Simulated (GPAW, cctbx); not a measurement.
# What do these deviations say about the bonding?

Fe6Bi2P, P-62m (no. 189), a = 6.9521 Å, b = 6.9521 Å, c = 3.3124 Å, α = 90.00°, β = 90.00°, γ = 120.00°.

```csv
atom,mult.,x,y,z
Bi1,2,1/3,2/3,0
Fe1,3,0.2292,0,0
Fe2,3,0,0.6679,1/2
P1,1,0,0,1/2
```

The start was made by putting kin elements into a known structure type; the compound need not exist, or be stable, in this form.

Absolute values of the static structure factors of the conventional cell from DFT (PBE, GPAW) against free spherical atoms, in electrons:

```csv
hkl,d (Å),free atoms,crystal
100,6.021,35.04,34.65
110,3.476,114.50,114.20
001,3.312,136.86,136.87
200,3.010,82.09,82.31
101,2.902,57.34,57.23
111,2.398,167.59,167.72
210,2.276,92.02,92.01
201,2.228,95.35,95.29
300,2.007,201.04,200.79
211,1.876,103.14,103.06
```

**Question.** Which way does charge move, and which reflections show it best?

Project each element's phase sum on the total phase. At low angle |F| should rise if density moves to atoms that scatter in phase and fall if it moves to atoms that scatter against it.

| hkl | Bi in phase | Fe in phase | P in phase | change (e) | (%) |
| --- | --- | --- | --- | --- | --- |
| 100 | +1.0 | -1.3 | -1.0 | -0.38 | -1.1 |
| 110 | +2.0 | -2.0 | +1.0 | -0.30 | -0.3 |
| 001 | +2.0 | 0.0 | -1.0 | +0.01 | 0.0 |
| 200 | +1.0 | +1.0 | -1.0 | +0.22 | +0.3 |
| 101 | +1.0 | -1.2 | +1.0 | -0.11 | -0.2 |
| 111 | +1.7 | +2.9 | -0.9 | +0.13 | +0.1 |
| 210 | +0.9 | +2.1 | -0.9 | -0.01 | 0.0 |
| 201 | +1.0 | +0.9 | +1.0 | -0.06 | -0.1 |

Low-angle reflections that set elements apart and change by more than 0.05 e: 100, 110, 200, 101, 111 and 201. The real-space density gives Voronoi charges Bi +0.18, Fe -0.06, P -0.02 e. The signs that these charges predict hold for 100, 110, 101 and 201 and fail for 200 and 111, so the simple rule can't give the direction here. The reflections see the density near the nuclei and the atoms' change of size and shape; Voronoi cells count what crosses the midplanes.

What the underlying runs cost (Fe6Bi2P), on shared hosts:

| program | run | level | atoms | k-mesh | cutoff | hardware | wall time |
| --- | --- | --- | --- | --- | --- | --- | --- |
| GPAW | relaxation | PBE, spin-polarised | 9 | 5×4×4 | 570 eV | 4 MPI ranks of AMD EPYC 9B45 (Zen 5) | 9.2 min |
| GPAW | SCF and density | PBE, spin-polarised | 9 | 7×4×4 | 450 eV | 4 MPI ranks of AMD EPYC 9B45 (Zen 5) | 29 s |
| cctbx | structure factors | – | – | – | – | 1 thread of AMD EPYC 9B45 (Zen 5) | 0.15 s |

Each time is that of one step. Some steps read the files of earlier runs, which need not all be listed here.

[Outputs are excerpts: Python notices, other lines and further rows are left out; steps that failed or that the build refused (PBEsol, TPSS) are not shown.]

[Logs are printed without paths, hosts, clocks, repeated set-up lines and the standing remarks that a program may print on its own settings, such as how far it seeks lower states.]
